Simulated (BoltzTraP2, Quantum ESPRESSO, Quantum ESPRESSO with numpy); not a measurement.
# CsH (invented, NiAs type): electron mobility, acoustic against temperature, fitted and tested on a withheld row

System: CsH (invented, NiAs type), 2 Cs and 2 H in the cell, space group P6_3/mmc. Cell as run: a = 4.280, b = 4.280, c = 7.678 Å, angles 90.0, 90.0, 120.0°, 4 atoms. From the study “CsH (invented, NiAs type): polar coupling, polarons and model mobilities”.

Method: DFT PBEsol, scalar-relativistic, plane waves, PseudoDojo norm-conserving pseudopotentials (Quantum ESPRESSO 7.5). Settings shared by all rows: cutoff 72 Ry, fixed occupations. The relaxation-time mobilities include in-scattering, computed again from the inputs after a first pass without it. The continuum model cannot tell whether a carrier traps itself on a few atoms, as holes do in many halides and oxides. Two models stand side by side: the polaron model dresses the carrier and counts polar modes alone, while the relaxation-time model keeps the bare mass and adds acoustic and impurity scattering, so their mobilities need not agree. Hellwarth's formula also reads low where kT is well under the phonon energy, by about 3kT/2ħω. These are closed-form models on parabolic, isotropic bands, good for trends.

Models at n = N_ionised = 1e16 cm^-3; no intervalley or optical deformation scattering.

Results; the value marked ? is withheld:

```tsv
temperature (K)	electron mobility, acoustic (cm²/Vs)
100	13300
150	7230
200	4700
300	2560
400	1660
500	1190
700	?
```

Q: Choose a law, fit it, and give the withheld electron mobility, acoustic (temperature = 700 K).

**Law.** Phonon-limited mobilities often follow a power of the temperature over a limited range, a straight line of ln μ against ln T. Only rows from 200 K up are used. In symbols, ln μ = c0 + c1 ln T, with electron mobility, acoustic in cm²/Vs.

**Fit.** Least squares on 4 rows: the means are 5.80205 for ln T and 7.69985 for ln μ; the sums about the means are Sxx = 0.469506 and Sxy = -0.704152. So c1 = Sxy/Sxx = -1.4998 and c0 = 7.69985 − c1 × 5.80205 = 16.402.

```tsv
temperature (K)	ln T	ln μ	computed	fit	computed − fit
200	5.2983	8.4553	4700	4701.4	-1.4
300	5.7038	7.8478	2560	2559.2	0.8
400	5.9915	7.4146	1660	1662.3	-2.3
500	6.2146	7.0817	1190	1189.6	0.4
```

The exponent is c1 = -1.5, so μ goes as T^-1.5 over this range. This recovers the T^(−3/2) law that the deformation-potential formula has built in.

**Prediction.** At temperature = 700 K, ln T = 6.5511, the fit gives ln μ = 6.5767, so the law predicts 718.1 cm²/Vs. The computed value is 718 cm²/Vs, within one unit of its last digit of the prediction. The row lies beyond the fitted rows, so this is an extrapolation.

Measured cost of this study's runs, whether or not they are used above (PBEsol, CsH, 4 atoms), on shared hosts:

| program | run | k-mesh | cutoff | dense mesh | hardware | runs | wall time |
| --- | --- | --- | --- | --- | --- | --- | --- |
| Quantum ESPRESSO's pw.x | SCF | 6×6×4 | 72 Ry | – | 4 MPI ranks of Arm Neoverse V2 | 6 | 11 to 15 s each |
| Quantum ESPRESSO's pw.x | cell relaxation | 6×6×4 | 72 Ry | – | 4 MPI ranks of Arm Neoverse V2 | 1 | 2.4 min |
| Quantum ESPRESSO's pw.x | states at fixed density | 18×18×8 | 72 Ry | 18×18×8 | 4 MPI ranks of Arm Neoverse V2 | 1 | 2.4 min |
| Quantum ESPRESSO's pw.x | bands at fixed density | – | 72 Ry | – | 4 MPI ranks of Arm Neoverse V2 | 8 | 4.8 s to 2.7 min each |
| BoltzTraP2 | BoltzTraP2 interpolation and integration | – | – | 18×18×8 | 4 threads of Arm Neoverse V2 | 1 | 3.2 s |
| Quantum ESPRESSO's pw.x | relaxation of atoms | 6×6×4 | 72 Ry | – | 4 MPI ranks of Arm Neoverse V2 | 2 | 1.8 min each |
| Quantum ESPRESSO's ph.x | phonons by linear response | 6×6×4 | 72 Ry | – | 4 MPI ranks of Arm Neoverse V2 | 1 | 4.2 min |
| Quantum ESPRESSO's dynmat.x | zone-centre modes, IR and Raman | 6×6×4 | 72 Ry | – | 1 thread of Arm Neoverse V2 | 3 | 0.46 to 0.47 s each |

Each time is that of one step. Some steps read the files of earlier runs, which need not all be listed here.

[Launcher and loader lines and one remark on files are left out of these logs.]

[Logs are printed without paths, hosts, clocks, repeated set-up lines and the standing remarks that a program may print on its own settings, such as how far it seeks lower states.]

[Hosts, paths, dates, database ids (printed as entryN), source tags and the programs' standing remarks are cut or masked in the printed files.]
